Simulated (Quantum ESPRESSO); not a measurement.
# 2H-MoSe2 on 2H-MoS2, AA' stacking: a series in the field along the normal, part 3 of 4

Aim: how the results for 2H-MoSe2 on 2H-MoS2, AA' stacking change with the field along the normal.

Quantum ESPRESSO 7.5; plane-wave DFT, PBE, GBRV ultrasoft pseudopotentials.

So far. Step 2 (Variable-cell relaxation of the reference):  The last row is no step: it is a fresh SCF in the final cell with a new plane-wave basis, +0 meV from the row before.

## 5. Bands along a path, 0 V/Å

Bands along a path place the edges.

m0.bands.in reads:

```
&control
  prefix = 'm0.bands'
  outdir = './out'
  pseudo_dir = './pseudo'
  calculation = 'bands'
  tefield = .true.
  dipfield = .true.
/
&system
  ibrav = 0
  nat = 6
  ntyp = 3
  ecutwfc = 40
  ecutrho = 200
  occupations = 'smearing'
  smearing = 'fd'
  degauss = 0.002
  edir = 3
  emaxpos = 0.97
  eopreg = 0.04
  eamp = 0.0
  nbnd = 32
/
&electrons
  conv_thr = 1e-07
  mixing_beta = 0.4
  electron_maxstep = 120
  mixing_mode = 'local-TF'
/
ATOMIC_SPECIES
  S   32.0600  s_pbe_v1.4.uspp.F.UPF
  Mo  95.9500  mo_pbe_v1.uspp.F.UPF
  Se  78.9710  se_pbe_v1.uspp.F.UPF
CELL_PARAMETERS angstrom
  3.21497119400000 0.00000000000000 0.00000000000000
  -1.60748559700000 2.78424672600000 0.00000000000000
  0.00000000000000 0.00000000000000 26.99366141200000
ATOMIC_POSITIONS crystal
  S   0.333333333300 0.666666666700 0.324026343700
  Mo  0.000000000000 0.000000000000 0.381291358100
  S   0.333333333300 0.666666666700 0.438550597000
  Se  0.000000000000 0.000000000000 0.550817690300
  Mo  0.333333333300 0.666666666700 0.613735220100
  Se  0.000000000000 0.000000000000 0.676660514300
K_POINTS crystal_b
4
  0.0000000000 0.0000000000 0.0000000000 10
  0.5000000000 0.0000000000 0.0000000000 10
  0.3333333333 0.3333333333 0.0000000000 10
  0.0000000000 0.0000000000 0.0000000000 1
```

The run is started by

```sh
$ cp -r out/m0.scf.save out/m0.bands.save
$ cp out/m0.scf.xml out/m0.bands.xml
$ OMP_NUM_THREADS=1 mpirun -n 4 pw.x -nk 4 -in m0.bands.in > m0.bands.out
```

The log of the run:

```text
[banner, memory and clock lines left out]
Program PWSCF v.7.5 starts

          URL

     Presently no symmetry can be used with electric field

     Atomic positions and unit cell read from directory:
     ./out/m0.bands.save/

     G-vector sticks info

     bravais-lattice index     =            0
     lattice parameter (alat)  =       6.0754  a.u.
     unit-cell volume          =    1630.5841 (a.u.)^3
     number of atoms/cell      =            6
     number of atomic types    =            3
     number of electrons       =        52.00
     number of Kohn-Sham states=           32
     kinetic-energy cutoff     =      40.0000  Ry
     charge density cutoff     =     200.0000  Ry
     Exchange-correlation= SLA  PW   PBE  PBE
                           (   1   4   3   4   0   0   0)

     celldm(1)=   6.075415  celldm(2)=   0.000000  celldm(3)=   0.000000
     celldm(4)=   0.000000  celldm(5)=   0.000000  celldm(6)=   0.000000

     crystal axes: (cart. coord. in units of alat)
               a(1) = (   1.000000   0.000000   0.000000 )
               a(2) = (  -0.500000   0.866025   0.000000 )
               a(3) = (   0.000000   0.000000   8.396237 )

     reciprocal axes: (cart. coord. in units 2 pi/alat)
               b(1) = (  1.000000  0.577350 -0.000000 )
               b(2) = (  0.000000  1.154701  0.000000 )
               b(3) = (  0.000000 -0.000000  0.119101 )

     PseudoPot. # 1 for S  read from file:
     ./pseudo/s_pbe_v1.4.uspp.F.UPF
     Pseudo is Ultrasoft + core correction, Zval =  6.0
     Generated by new atomic code, or converted to UPF format
     Using radial grid of  907 points,  6 beta functions with:
                l(1) =   0
                l(2) =   0
                l(3) =   1
                l(4) =   1
                l(5) =   2
                l(6) =   2
     Q(r) pseudized with  8 coefficients,  rinner =    1.300   1.300   1.300
                                                       1.300   1.300

     PseudoPot. # 2 for Mo read from file:
     ./pseudo/mo_pbe_v1.uspp.F.UPF
     Pseudo is Ultrasoft + core correction, Zval = 14.0
     Generated by new atomic code, or converted to UPF format
     Using radial grid of  889 points,  6 beta functions with:
                l(1) =   0
                l(2) =   0
                l(3) =   1
                l(4) =   1
                l(5) =   2
                l(6) =   2
     Q(r) pseudized with  6 coefficients,  rinner =    1.000   1.000   1.000
                                                       1.000   1.000

     PseudoPot. # 3 for Se read from file:
     ./pseudo/se_pbe_v1.uspp.F.UPF
     Pseudo is Ultrasoft + core correction, Zval =  6.0
     Generated by new atomic code, or converted to UPF format
     Using radial grid of  877 points,  6 beta functions with:
                l(1) =   0
                l(2) =   0
                l(3) =   1
                l(4) =   1
                l(5) =   2
                l(6) =   2
     Q(r) pseudized with  8 coefficients,  rinner =    1.300   1.300   1.300
                                                       1.300   1.300

     atomic species   valence    mass     pseudopotential
     S                 6.00    32.06000     S ( 1.00)
     Mo               14.00    95.95000     Mo( 1.00)
     Se                6.00    78.97100     Se( 1.00)

     No symmetry found

   Cartesian axes

     site n.     atom                  positions (alat units)
         1        S      tau(   1) = (  -0.0000000   0.5773503   2.7206021  )
         2        Mo     tau(   2) = (   0.0000000   0.0000000   3.2014128  )
         3        S      tau(   3) = (  -0.0000000   0.5773503   3.6821749  )
         4        Se     tau(   4) = (   0.0000000   0.0000000   4.6247961  )
         5        Mo     tau(   5) = (  -0.0000000   0.5773503   5.1530666  )
         6        Se     tau(   6) = (   0.0000000   0.0000000   5.6814023  )

     number of k points=    31  Fermi-Dirac smearing, width (Ry)=  0.0020
                       cart. coord. in units 2pi/alat
        k(    1) = (   0.0000000   0.0000000   0.0000000), wk =   0.0645161
        k(    2) = (   0.0500000   0.0288675   0.0000000), wk =   0.0645161
        k(    3) = (   0.1000000   0.0577350   0.0000000), wk =   0.0645161
        k(    4) = (   0.1500000   0.0866025   0.0000000), wk =   0.0645161
        k(    5) = (   0.2000000   0.1154701   0.0000000), wk =   0.0645161
        k(    6) = (   0.2500000   0.1443376   0.0000000), wk =   0.0645161
        k(    7) = (   0.3000000   0.1732051   0.0000000), wk =   0.0645161
        k(    8) = (   0.3500000   0.2020726   0.0000000), wk =   0.0645161
        k(    9) = (   0.4000000   0.2309401   0.0000000), wk =   0.0645161
        k(   10) = (   0.4500000   0.2598076   0.0000000), wk =   0.0645161
        k(   11) = (   0.5000000   0.2886751   0.0000000), wk =   0.0645161
        k(   12) = (   0.4833333   0.3175426   0.0000000), wk =   0.0645161
        k(   13) = (   0.4666667   0.3464102   0.0000000), wk =   0.0645161
        k(   14) = (   0.4500000   0.3752777   0.0000000), wk =   0.0645161
        k(   15) = (   0.4333333   0.4041452   0.0000000), wk =   0.0645161
        k(   16) = (   0.4166667   0.4330127   0.0000000), wk =   0.0645161
        k(   17) = (   0.4000000   0.4618802   0.0000000), wk =   0.0645161
        k(   18) = (   0.3833333   0.4907477   0.0000000), wk =   0.0645161
        k(   19) = (   0.3666667   0.5196152   0.0000000), wk =   0.0645161
        k(   20) = (   0.3500000   0.5484828   0.0000000), wk =   0.0645161
        k(   21) = (   0.3333333   0.5773503   0.0000000), wk =   0.0645161
        k(   22) = (   0.3000000   0.5196152   0.0000000), wk =   0.0645161
        k(   23) = (   0.2666667   0.4618802   0.0000000), wk =   0.0645161
        k(   24) = (   0.2333333   0.4041452   0.0000000), wk =   0.0645161
        k(   25) = (   0.2000000   0.3464102   0.0000000), wk =   0.0645161
        k(   26) = (   0.1666667   0.2886751   0.0000000), wk =   0.0645161
        k(   27) = (   0.1333333   0.2309401   0.0000000), wk =   0.0645161
        k(   28) = (   0.1000000   0.1732051   0.0000000), wk =   0.0645161
        k(   29) = (   0.0666667   0.1154701   0.0000000), wk =   0.0645161
        k(   30) = (   0.0333333   0.0577350   0.0000000), wk =   0.0645161
        k(   31) = (   0.0000000   0.0000000   0.0000000), wk =   0.0645161

     Dense  grid:    78067 G-vectors     FFT dimensions: (  27,  27, 240)

     Smooth grid:    55801 G-vectors     FFT dimensions: (  25,  25, 216)

     The potential is recalculated from file :
     ./out/m0.bands.save/charge-density

     negative rho (up, down):  3.255E-03 0.000E+00

[...]
k = 0.4500 0.2598 0.0000 (  6980 PWs)   bands (ev):

   -59.3204 -58.5272 -33.6266 -33.3985 -33.3745 -32.8130 -32.6940 -32.5653
   -10.7711 -10.4888 -10.2923 -10.1869  -4.1041  -3.6401  -3.1210  -2.8651
    -2.4370  -1.6766  -1.6142  -0.4495  -0.2308   0.0887   0.4286   0.8776
     1.3560   1.7641   3.6780   4.1552   4.4016   4.6470   5.2651   5.7817

          k = 0.5000 0.2887 0.0000 (  7004 PWs)   bands (ev):

   -59.3196 -58.5264 -33.6346 -33.3969 -33.3764 -32.8209 -32.6923 -32.5672
   -10.7143 -10.4641 -10.2247 -10.1509  -4.1595  -3.7387  -3.1758  -2.9418
    -2.4707  -1.6894  -1.6427  -0.4808  -0.2449   0.0628   0.4657   0.9421
     1.4140   1.7916   3.6847   4.1998   4.4162   4.7316   5.2985   5.7997

          k = 0.4833 0.3175 0.0000 (  6988 PWs)   bands (ev):

   -59.3195 -58.5263 -33.6335 -33.3967 -33.3787 -32.8198 -32.6921 -32.5695
   -10.7091 -10.4608 -10.2188 -10.1466  -4.1433  -3.7229  -3.1857  -2.9442
    -2.4671  -1.7075  -1.6172  -0.5130  -0.2422   0.0746   0.3775   0.9774
     1.3043   1.8303   3.6916   4.2030   4.4127   4.7469   5.3197   5.7481

          k = 0.4667 0.3464 0.0000 (  6976 PWs)   bands (ev):

   -59.3193 -58.5260 -33.6301 -33.3961 -33.3856 -32.8164 -32.6915 -32.5762
   -10.6938 -10.4512 -10.2014 -10.1338  -4.0951  -3.6760  -3.2175  -2.9489
    -2.4565  -1.7291  -1.5728  -0.5943  -0.2390   0.0905   0.1737   1.0361
     1.0514   1.8876   3.7028   4.2188   4.4031   4.7888   5.3718   5.6169

          k = 0.4500 0.3753 0.0000 (  6970 PWs)   bands (ev):

   -59.3188 -58.5256 -33.6245 -33.3966 -33.3953 -32.8109 -32.6906 -32.5871
   -10.6695 -10.4360 -10.1736 -10.1135  -4.0159  -3.5991  -3.2742  -2.9516
    -2.4402  -1.7390  -1.5233  -0.6992  -0.2441  -0.1296   0.1355   0.7063
     1.0986   1.9305   3.6951   4.2596   4.3910   4.8494   5.3421   5.5362

          k = 0.4333 0.4041 0.0000 (  6982 PWs)   bands (ev):

   -59.3183 -58.5251 -33.6169 -33.4113 -33.3942 -32.8033 -32.6895 -32.6016
   -10.6378 -10.4163 -10.1372 -10.0868  -3.9077  -3.4955  -3.3518  -2.9529
    -2.4195  -1.7344  -1.4729  -0.8104  -0.4584  -0.2501   0.1429   0.3205
     1.1495   1.9646   3.6501   4.3026   4.4046   4.9187   5.1492   5.5239

          k = 0.4167 0.4330 0.0000 (  6990 PWs)   bands (ev):

   -59.3177 -58.5245 -33.6073 -33.4289 -33.3929 -32.7938 -32.6882 -32.6190
   -10.6012 -10.3938 -10.0950 -10.0556  -3.7734  -3.4546  -3.3543  -2.9576
    -2.3955  -1.7162  -1.4262  -0.9480  -0.7610  -0.2846  -0.0815   0.1363
     1.2024   2.0002   3.5672   4.2802   4.4990   4.8939   5.0478   5.3529

          k = 0.4000 0.4619 0.0000 (  7014 PWs)   bands (ev):

   -59.3171 -58.5239 -33.5962 -33.4484 -33.3916 -32.7827 -32.6868 -32.6383
   -10.5624 -10.3705 -10.0508 -10.0218  -3.6237  -3.5390  -3.2052  -2.9707
    -2.3687  -1.6898  -1.3932  -1.2265  -0.9025  -0.5037  -0.2922   0.1034
     1.2645   2.0443   3.4563   4.2239   4.6075   4.7378   5.1206   5.1996

          k = 0.3833 0.4907 0.0000 (  7026 PWs)   bands (ev):

   -59.3165 -58.5233 -33.5837 -33.4686 -33.3904 -32.7702 -32.6856 -32.6584
   -10.5251 -10.3484 -10.0101  -9.9869  -3.6440  -3.4313  -3.0434  -2.9870
    -2.3415  -1.6801  -1.5512  -1.3816  -0.9659  -0.8206  -0.3428   0.0526
     1.3375   2.0986   3.3315   4.1543   4.5397   4.7862   5.0548   5.2436

          k = 0.3667 0.5196 0.0000 (  7030 PWs)   bands (ev):

   -59.3160 -58.5228 -33.5707 -33.4882 -33.3894 -32.7569 -32.6845 -32.6780
   -10.4932 -10.3299  -9.9784  -9.9537  -3.7144  -3.2487  -3.0287  -2.8556
    -2.3279  -1.8759  -1.6732  -1.4362  -1.0529  -0.9502  -0.3829  -0.0084
     1.4150   2.1573   3.2108   4.0845   4.4381   4.8941   4.9797   5.3362

          k = 0.3500 0.5485 0.0000 (  7024 PWs)   bands (ev):

   -59.3156 -58.5224 -33.5587 -33.5046 -33.3887 -32.7444 -32.6949 -32.6837
   -10.4708 -10.3174  -9.9582  -9.9285  -3.7617  -3.0869  -3.0449  -2.6994
    -2.3842  -2.0299  -1.8271  -1.4629  -1.0711  -0.9915  -0.4067  -0.0634
     1.4799   2.2063   3.1182   4.0310   4.3787   4.9235   4.9911   5.4048

          k = 0.3333 0.5774 0.0000 (  7026 PWs)   bands (ev):

   -59.3155 -58.5223 -33.5529 -33.5119 -33.3884 -32.7381 -32.7028 -32.6835
   -10.4625 -10.3128  -9.9510  -9.9187  -3.7786  -3.0704  -2.9884  -2.6183
    -2.4692  -2.0208  -1.9511  -1.4594  -1.0422  -1.0286  -0.4134  -0.0878
     1.5069   2.2266   3.0819   4.0105   4.3604   4.9147   5.0199   5.4304

          k = 0.3000 0.5196 0.0000 (  7040 PWs)   bands (ev):

   -59.3161 -58.5229 -33.5663 -33.4910 -33.3897 -32.7526 -32.6848 -32.6809
   -10.5032 -10.3337  -9.9872  -9.9643  -3.7051  -3.2270  -3.0013  -2.8010
    -2.2228  -1.9821  -1.6523  -1.4933  -1.0987  -0.9633  -0.3678   0.0219
     1.3900   2.1356   3.2284   4.0784   4.4108   4.8644   4.9551   5.3308

          k = 0.2667 0.4619 0.0000 (  7012 PWs)   bands (ev):

   -59.3181 -58.5249 -33.5751 -33.4573 -33.3937 -32.7618 -32.6890 -32.6472
   -10.6377 -10.4000 -10.1414 -10.0722  -3.4977  -3.4462  -2.9416  -2.7806
    -2.0933  -1.7372  -1.5470  -1.3006  -1.0356  -0.8894  -0.1665   0.2745
     1.1371   1.9287   3.5221   4.1105   4.4630   4.5729   4.9619   5.1195

          k = 0.2333 0.4041 0.0000 (  6992 PWs)   bands (ev):

   -59.3215 -58.5283 -33.5660 -33.4232 -33.4008 -32.7532 -32.6964 -32.6135
   -10.8658 -10.5211 -10.4006 -10.2285  -3.5475  -3.1093  -2.8758  -2.4107
    -2.0916  -1.8098  -1.3293  -1.1473  -0.9981  -0.4362   0.1175   0.5700
     0.9114   1.7432   3.6217   4.0148   4.1731   4.5302   4.8430   5.0212

          k = 0.2000 0.3464 0.0000 (  6950 PWs)   bands (ev):

   -59.3263 -58.5330 -33.5382 -33.4106 -33.3915 -32.7260 -32.7067 -32.5821
   -11.1637 -10.7971 -10.6113 -10.4180  -3.4942  -2.7148  -2.5976  -2.2166
    -1.8756  -1.8016  -1.4144  -1.0115  -0.6910   0.0666   0.3854   0.7481
     0.9006   1.6271   3.4413   3.8830   4.0446   4.4032   4.6834   4.9500

          k = 0.1667 0.2887 0.0000 (  6922 PWs)   bands (ev):

   -59.3319 -58.5387 -33.4949 -33.4223 -33.3635 -32.7189 -32.6835 -32.5546
   -11.4942 -11.1658 -10.7804 -10.6079  -3.4250  -2.5749  -2.2416  -2.0881
    -1.7050  -1.4940  -1.2477  -0.7798  -0.4736   0.4900   0.5896   0.7974
     1.1406   1.5125   3.4033   3.7986   4.0288   4.2397   4.5766   4.8345

          k = 0.1333 0.2309 0.0000 (  6936 PWs)   bands (ev):

   -59.3379 -58.5447 -33.4421 -33.4347 -33.3401 -32.7319 -32.6317 -32.5316
   -11.8189 -11.5234 -10.9579 -10.7712  -3.5061  -2.6280  -2.1859  -1.6856
    -1.2912  -1.2161  -0.8821  -0.5385  -0.2329   0.6517   0.7534   1.0293
     1.3295   1.4584   3.5728   3.9006   4.0011   4.2042   4.6142   4.7378

          k = 0.1000 0.1732 0.0000 (  6950 PWs)   bands (ev):

   -59.3436 -58.5504 -33.4464 -33.3880 -33.3218 -32.7441 -32.5786 -32.5136
   -12.1050 -11.8324 -11.1244 -10.9005  -3.7205  -2.8674  -1.8937  -1.3792
    -0.7939  -0.7455  -0.7219  -0.5707   0.3908   0.6362   0.6696   1.2721
     1.4380   1.6686   3.8626   3.9651   4.1265   4.3757   4.6953   4.8748

          k = 0.0667 0.1155 0.0000 (  6928 PWs)   bands (ev):

   -59.3483 -58.5550 -33.4560 -33.3413 -33.3088 -32.7542 -32.5327 -32.5007
   -12.3271 -12.0688 -11.2569 -10.9956  -3.9421  -3.1151  -1.5338  -1.0539
    -0.9491  -0.3776  -0.2849  -0.2375   0.4412   0.6091   0.8966   1.3438
     1.4879   1.9624   4.0478   4.1712   4.3124   4.5840   4.7734   4.8766

          k = 0.0333 0.0577 0.0000 (  6915 PWs)   bands (ev):

   -59.3513 -58.5581 -33.4622 -33.3096 -33.3010 -32.7607 -32.5015 -32.4931
   -12.4675 -12.2167 -11.3412 -11.0543  -4.0973  -3.2859  -1.2494  -1.0912
    -0.7463  -0.1223  -0.0843   0.1139   0.2965   0.5563   1.1873   1.3104
     1.4937   2.1500   4.1742   4.3270   4.4152   4.4662   5.1651   5.2797

          k = 0.0000 0.0000 0.0000 (  6895 PWs)   bands (ev):

   -59.3524 -58.5591 -33.4644 -33.2984 -33.2984 -32.7630 -32.4905 -32.4905
   -12.5155 -12.2671 -11.3701 -11.0742  -4.1523  -3.3461  -1.1408  -1.1408
    -0.5983  -0.0403  -0.0403   0.2452   0.2452   0.5500   1.2779   1.2779
     1.4890   2.2055   4.2383   4.2383   4.5225   4.5225   5.3303   5.3303

     XML data file, pseudopotentials, collected wavefunctions

                                        0.00s GPU  (     603 calls)
[key lines of the parts left out:]
Dipole field          0.0001 Ry au,
```

Wall time 53 s (4 MPI ranks of Arm Neoverse V1, shared host); peak memory 0.42 GiB; 3.6 min of CPU time.

This step gave:

```
valence top, on the run's zero       : 2.227 eV
conduction bottom, on the run's zero : 3.082 eV
gap by band count                    : 0.8553 eV
```

Band numbers count within the set of bands kept for display. Electronic bands along the path, in eV, zero at the highest filled level of the SCF mesh; v1 is the highest filled band, c1 the lowest empty one:

| point | v4 | v3 | v2 | v1 | c1 | c2 | c3 | c4 |
| --- | --- | --- | --- | --- | --- | --- | --- | --- |
| Γ | -0.95 | -0.95 | -0.74 | -0.02 | 2.01 | 2.01 | 2.30 | 2.30 |
| halfway | -1.47 | -1.30 | -1.17 | -0.96 | 1.48 | 1.64 | 1.87 | 2.23 |
| M | -1.76 | -1.28 | -0.81 | -0.43 | 1.46 | 1.97 | 2.19 | 2.51 |
| halfway | -2.31 | -2.09 | -1.02 | -0.23 | 1.34 | 2.05 | 2.27 | 2.67 |
| K | -2.64 | -2.31 | -0.72 | 0.00 | 0.86 | 1.78 | 2.13 | 2.69 |
| halfway | -1.64 | -1.43 | -1.09 | -0.71 | 1.18 | 1.57 | 1.80 | 2.01 |
| Γ | -0.95 | -0.95 | -0.74 | -0.02 | 2.01 | 2.01 | 2.30 | 2.30 |

Along this path the valence top lies at K and the conduction bottom at K. The valence levels at K and Γ lie only 0.02 eV apart, so strain, functional or spin-orbit coupling can change their order; in real monolayers of this family spin-orbit coupling lifts K.

## 6. Self-consistent run, 0.05 V/Å

m1.scf.in reads:

```
&control
  prefix = 'm1.scf'
  outdir = './out'
  pseudo_dir = './pseudo'
  calculation = 'scf'
  tprnfor = .true.
  tefield = .true.
  dipfield = .true.
/
&system
  ibrav = 0
  nat = 6
  ntyp = 3
  ecutwfc = 40
  ecutrho = 200
  occupations = 'smearing'
  smearing = 'fd'
  degauss = 0.002
  edir = 3
  emaxpos = 0.97
  eopreg = 0.04
  eamp = 0.00097235
  nbnd = 32
/
&electrons
  conv_thr = 1e-09
  mixing_beta = 0.4
  electron_maxstep = 120
  mixing_mode = 'plain'
  startingpot = 'file'
/
ATOMIC_SPECIES
  S   32.0600  s_pbe_v1.4.uspp.F.UPF
  Mo  95.9500  mo_pbe_v1.uspp.F.UPF
  Se  78.9710  se_pbe_v1.uspp.F.UPF
CELL_PARAMETERS angstrom
  3.21497119400000 0.00000000000000 0.00000000000000
  -1.60748559700000 2.78424672600000 0.00000000000000
  0.00000000000000 0.00000000000000 26.99366141200000
ATOMIC_POSITIONS crystal
  S   0.333333333300 0.666666666700 0.324026343700
  Mo  0.000000000000 0.000000000000 0.381291358100
  S   0.333333333300 0.666666666700 0.438550597000
  Se  0.000000000000 0.000000000000 0.550817690300
  Mo  0.333333333300 0.666666666700 0.613735220100
  Se  0.000000000000 0.000000000000 0.676660514300
K_POINTS automatic
  12 12 1 0 0 0
```

The run is started by

```sh
$ cp -r out/m0.scf.save out/m1.scf.save
$ OMP_NUM_THREADS=1 mpirun -n 4 pw.x -nk 4 -in m1.scf.in > m1.scf.out
```

The log of the run:

```text
[banner, memory and clock lines left out]
Program PWSCF v.7.5 starts
[...]
number of electrons       =        52.00
     number of Kohn-Sham states=           32
     kinetic-energy cutoff     =      40.0000  Ry
     charge density cutoff     =     200.0000  Ry
[...]
number of k points=    74  Fermi-Dirac smearing, width (Ry)=  0.0020
[...]
Dense  grid:    78067 G-vectors     FFT dimensions: (  27,  27, 240)
[...]
The initial density is read from file :
[...]
negative rho (up, down):  3.255E-03 0.000E+00
[...]
Starting wfcs are   42 randomized atomic wfcs
[...]
negative rho (up, down):  3.255E-03 0.000E+00
[...]
estimated scf accuracy    <       0.00595933 Ry
[...]
negative rho (up, down):  3.255E-03 0.000E+00
[...]
estimated scf accuracy    <       0.09360226 Ry
[...]
negative rho (up, down):  3.255E-03 0.000E+00
[...]
estimated scf accuracy    <       0.00043560 Ry
[...]
negative rho (up, down):  3.255E-03 0.000E+00
[...]
estimated scf accuracy    <       0.00000559 Ry
[...]
negative rho (up, down):  3.255E-03 0.000E+00
[...]
estimated scf accuracy    <       0.00000223 Ry
[...]
negative rho (up, down):  3.255E-03 0.000E+00
[...]
estimated scf accuracy    <       0.00000093 Ry
[...]
negative rho (up, down):  3.255E-03 0.000E+00
[...]
estimated scf accuracy    <       0.00000013 Ry
[...]
negative rho (up, down):  3.255E-03 0.000E+00
[...]
estimated scf accuracy    <       0.00000002 Ry
[...]
negative rho (up, down):  3.255E-03 0.000E+00
[...]
estimated scf accuracy    <          9.0E-09 Ry
[...]
negative rho (up, down):  3.255E-03 0.000E+00
[...]
estimated scf accuracy    <          1.7E-09 Ry
[...]
negative rho (up, down):  3.255E-03 0.000E+00
[...]
Computed dipole along edir(3) :
        Dipole                0.0622 Ry au,          0.1581 Debye
        Dipole field          0.0005 Ry au,
        E field amplitude [Ha a.u.]:  9.7235E-04
        Potential amp.        0.0483 Ry
        Total length         48.9702 bohr
[...]
the Fermi energy is     2.6662 ev
!    total energy              =    -414.41581576 Ry
     estimated scf accuracy    <          5.4E-10 Ry
     smearing contrib. (-TS)   =      -0.00000000 Ry
     internal energy E=F+TS    =    -414.41581576 Ry
[...]
one-electron contribution =   -3076.34154054 Ry
     hartree contribution      =    1544.61385234 Ry
     xc contribution           =    -115.18237804 Ry
     ewald contribution        =    1232.49434163 Ry
     electric field correction =      -0.00009116 Ry
     convergence has been achieved in  11 iterations
     negative rho (up, down):  3.255E-03 0.000E+00
[...]
Total force =     0.007528     Total SCF correction =     0.000164
[...]
```

It took 2.1 min on 4 MPI ranks; peak memory 0.84 GiB.

This step gave:

- free energy: -5638.4144 eV
- Fermi energy: 2.666 eV
- dipole along the normal: 0.03292 e·Å
- valence top, on the run's zero: 2.257 eV
- conduction bottom, on the run's zero: 3.072 eV
- gap by band count: 0.8152 eV

[end of part 3 of 4]

[Logs are printed without paths, hosts, clocks, repeated set-up lines and the standing remarks that a program may print on its own settings, such as how far it seeks lower states.]

[Hosts, paths, dates, database ids (printed as entryN), source tags and the programs' standing remarks are cut or masked in the printed files.]

[Maps of the electrostatic potential energy from the unnamed code leave out the sawtooth potential of an applied field or a dipole correction, so their vacuum need not be flat; planar profiles and work functions include it.]
